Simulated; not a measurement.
# A ladder of settings on hcp Mg, size series (36 atoms), part 3 of 3

One fixed geometry of hcp Mg, size series (36 atoms) is solved on a ladder of settings. A setting counts as converged where the r.m.s. difference of forces stays under 1 % of the r.m.s. force.

Kohn-Sham DFT, PBE, PAW (set soft_2), plane waves.

So far. Step 9 (Cutoff 500 eV): Forces differ from the reference by 0.006 meV/Å r.m.s., 0.0048 % of their size, well within a tolerance of 1 %; the energy by -0.16 meV/atom. Step 10 (Functional PBEsol): Forces differ from the reference by 2.0 meV/Å r.m.s., 1.7 % of their size; the pressure by -0.67 GPa.

## 12. What the reference run shows (continued)

Density of states as counts of states in windows of 1 eV (from the Fermi level), total and the larger projections:

| from (eV) | to (eV) | total | Mg s |
| --- | --- | --- | --- |
| -14 | -7 | 0.0 | 0.0 |
| -7 | -6 | 2.3 | 2.3 |
| -6 | -5 | 4.9 | 4.9 |
| -5 | -4 | 10.5 | 10.3 |
| -4 | -3 | 11.7 | 10.8 |
| -3 | -2 | 10.6 | 8.9 |
| -2 | -1 | 14.9 | 8.9 |
| -1 | 0 | 17.7 | 5.8 |
| 0 | 1 | 15.5 | 5.8 |
| 1 | 2 | 15.8 | 3.6 |

The curve was stored every 0.10 eV, coarse against its broadening of 0.08 eV, so these counts are rough.

The stored curve holds about 73 of the 360 electrons; the rest, give or take the few that broadening carries across the Fermi level, lie in deeper levels below its range.

The levels nearest the highest filled one (over half full), pooled over k-points and spins:

| level less the highest filled one (eV) | occupation |
| --- | --- |
| -0.0395 | 1.54 |
| -0.0332 | 1.48 |
| -0.0133 | 1.29 |
| -0.0116 | 1.27 |
| -0.003 | 1.18 |
| 0 | 1.15 |
| 0.0227 | 0.928 |
| 0.0338 | 0.823 |
| 0.0375 | 0.79 |
| 0.0405 | 0.763 |
| 0.0605 | 0.594 |
| 0.0628 | 0.576 |

Valence density in the ab plane at fractional z = 0.000, with atoms of Mg within 0.2 Å of it. It is the smooth field of the valence electrons, not physical close to the nuclei.

Ten steps, logarithmic in the rise over the least value, from '0' (0 e/Å³) to '9' (25 e/Å³), each cell a mean:
```
840000058850000048850000169
200000035300000024200000145
000000000000000000000000000
000000000000000000000000000
000000000000000000000000000
110000000120000000110000000
652000004762000003662000003
972000048972000038972000038
850000158840000058850000158
300000035300000035300000135
000000000000000000000000000
000000000000000000000000000
000000000000000000000000000
110000000110000000110000000
752000004662000004651000015
961000048972000049971000059
730000169840000169840000169
200000145300000145300000134
000000000000000000000000000
000000000000000000000000000
000000000000000000000000000
010000000010000000121000000
652000003662000004773000003
972000037982000038983000048
```
Columns run along a (9.6 Å), rows up along b (9.6 Å). Atoms in or near the plane, at fractional coordinates: Mg at (0.99, 0.00), Mg at (0.99, 0.33), Mg at (0.00, 0.66), Mg at (0.34, 0.00), Mg at (0.33, 0.33), Mg at (0.33, 0.67), Mg at (0.67, 0.00), Mg at (0.66, 0.33), Mg at (0.67, 0.66).

Electrostatic potential energy in the ab plane at fractional z = 0.000, with atoms of Mg within 0.2 Å of it. With pseudopotentials it is smooth inside the atoms' cores, unlike the true potential.

Ten even steps from '0' (-74 eV) to '9' (7 eV), each cell a mean:
```
169999850158999851158999840
799999865689999876789999865
999999988999999999999999988
999999999999999999999999999
999999999999999999999999999
888999999878999999888999999
447999986337999997447999987
027999961027999972027999962
168999840168999850158999840
789999865789999865689999865
999999988999999988999999988
999999999999999999999999999
999999999999999999999999999
878999999888999999888999999
247999986347999986347999985
038999961027999861038999850
279999840168999830269999730
799999865789999855799999866
999999988999999988999999989
999999999999999999999999999
999999999999999999999999999
888999999888999999878999999
347999997447899996326899986
037999972017999971016999961
```
Columns run along a (9.6 Å; values clipped at the 3rd and 97th percentile), rows up along b (9.6 Å). Atoms in or near the plane, at fractional coordinates: Mg at (0.99, 0.00), Mg at (0.99, 0.33), Mg at (0.00, 0.66), Mg at (0.34, 0.00), Mg at (0.33, 0.33), Mg at (0.33, 0.67), Mg at (0.67, 0.00), Mg at (0.66, 0.33), Mg at (0.67, 0.66).

## 13. Structure statistics

These statistics describe the geometry on which the runs were made.

Density 1.74 g/cm³, 23.24 Å³ an atom.

Pair distribution function in bins of 0.2 Å:

| r (Å) | total |
| --- | --- |
| 3.00 | 0.60 |
| 3.20 | 9.75 |
| 3.40 | 0.46 |
| 3.60 | 0.00 |
| 3.80 | 0.00 |
| 4.00 | 0.00 |
| 4.20 | 0.00 |
| 4.40 | 0.83 |
| 4.60 | 1.88 |
| 4.80 | 0.00 |
| 5.00 | 0.06 |
| 5.20 | 0.51 |
| 5.40 | 1.29 |
| 5.60 | 4.15 |
| 5.80 | 0.06 |
| 6.00 | 1.25 |
| 6.20 | 1.76 |
| 6.40 | 1.20 |
| 6.60 | 0.10 |
| 6.80 | 0.00 |
| 7.00 | 0.26 |
| 7.20 | 1.89 |
| 7.40 | 0.13 |
| 7.60 | 1.58 |
| 7.80 | 0.92 |

Bonds by pair of elements; cutoffs follow the first minimum of g(r), held within bounds set by covalent radii, and pairs that aren't listed don't count as bonded:

| pair A-B | cutoff (Å) | bonds | mean length (Å) | spread (Å) | shortest (Å) | B about A | A about B |
| --- | --- | --- | --- | --- | --- | --- | --- |
| Mg-Mg | 3.73 | 216 | 3.20 | 0.063 | 3.05 | 12 | 12 |

How many atoms have how many bonded neighbours:

| element | mean | 12 |
| --- | --- | --- |
| Mg | 12 | 36 |

The first peak of g(r) lies near 3.20 Å. With the cutoffs above, all Mg atoms have 12 bonded neighbours.

The surroundings of Mg18, which bears the longest force, nearest first, numbered as they follow in the input and with coordinates relative to it.

| atom | x | y | z | distance (Å) | bonds | Fx | Fy | Fz (eV/Å) |
| --- | --- | --- | --- | --- | --- | --- | --- | --- |
| Mg18 | 0.00 | 0.00 | 0.00 | 0.00 | 12 | 0.195 | -0.198 | 0.146 |
| Mg21 | -1.55 | 0.88 | -2.55 | 3.11 | 12 | -0.011 | 0.025 | -0.085 |
| Mg22 | -1.53 | 2.71 | 0.07 | 3.11 | 12 | -0.045 | 0.066 | -0.013 |
| Mg6 | -3.13 | 0.00 | 0.00 | 3.13 | 12 | -0.051 | -0.055 | 0.037 |
| Mg33 | 1.70 | 0.85 | -2.49 | 3.13 | 12 | -0.018 | 0.085 | -0.104 |
| Mg23 | -1.57 | 0.79 | 2.65 | 3.18 | 12 | 0.185 | 0.239 | -0.023 |
| Mg34 | 1.65 | 2.75 | 0.09 | 3.21 | 12 | -0.023 | -0.087 | -0.019 |
| Mg17 | 0.06 | -1.93 | -2.58 | 3.22 | 12 | -0.007 | 0.007 | 0.152 |
| Mg19 | 0.12 | -1.86 | 2.63 | 3.23 | 12 | -0.118 | -0.113 | 0.052 |
| Mg35 | 1.71 | 0.82 | 2.67 | 3.27 | 12 | -0.141 | 0.171 | -0.044 |
| Mg2 | -1.58 | -2.89 | 0.02 | 3.29 | 12 | 0.152 | 0.138 | 0.102 |
| Mg30 | 3.33 | -0.04 | 0.09 | 3.33 | 12 | -0.186 | -0.065 | -0.146 |
| Mg14 | 1.68 | -2.90 | 0.08 | 3.35 | 12 | -0.081 | 0.136 | -0.008 |

The column of bonds counts only the pairs Mg-Mg within 3.73 Å; other neighbours, such as metal atoms beside each other in a compound, aren't counted, and periodic images can show an atom twice.

## 14. What came out

```yaml
free_energy_per_atom: -1923.7608 eV/atom
density: 1.737 g/cm³
pressure: -0.2692 GPa
r_m_s_force_component: 0.1159 eV/Å
wall_time_of_the_9_dft_runs: 5.9 min
```

Tightening the reference moves its forces by 0.0048 % with a cutoff of 500 eV and 8.4 % with the k-mesh 3×3×3, so it isn't converged in k-sampling. Of the other numerical variants, Γ point alone (49 %) lies over 1 %. Accuracy low had no effect here: forces stay within 0.002 meV/Å and the energy within 0.002 meV/atom. Among the changes of functional, dispersion, potentials or spin set against this reference, functional BLYP moves the forces most, by 21 meV/Å r.m.s. (19 %).

22 levels are partly filled, by over 2 % (on the run's k-points), as in a metal. With the cutoffs above, all Mg atoms have 12 bonded neighbours.

Caveats: The geometry was built by rule, was displaced at random and isn't relaxed at this level: its force components are 0.12 eV/Å r.m.s.

Wall times in the study that this comes from, which may hold more runs than are used here (Mg, 36 atoms), all on 4 threads of Arm Neoverse V2, shared host:

| run | level | k-mesh | cutoff | wall time |
| --- | --- | --- | --- | --- |
| SCF and DOS | PBE | 2×2×2 | 420 eV | 31 s |
| SCF and DOS (altered settings) | PBE | 1×1×1 | 420 eV | 4.2 s |
| SCF and DOS (altered settings) | PBE | 2×2×2 | 420 eV | 29 s |
| SCF and DOS | PBE | 3×3×3 | 420 eV | 95 s |
| SCF and DOS | BLYP | 2×2×2 | 420 eV | 30 s |
| SCF and DOS | PBE+D3(BJ) | 2×2×2 | 420 eV | 29 s |
| SCF and DOS | PBE | 2×2×2 | 620 eV | 70 s |
| SCF and DOS | PBE | 2×2×2 | 500 eV | 36 s |
| SCF and DOS | PBEsol | 2×2×2 | 420 eV | 29 s |

[Logs are printed without paths, hosts, clocks, repeated set-up lines and the standing remarks that a program may print on its own settings, such as how far it seeks lower states.]

[Hosts, paths, dates, database ids (printed as entryN), source tags and the programs' standing remarks are cut or masked in the printed files.]
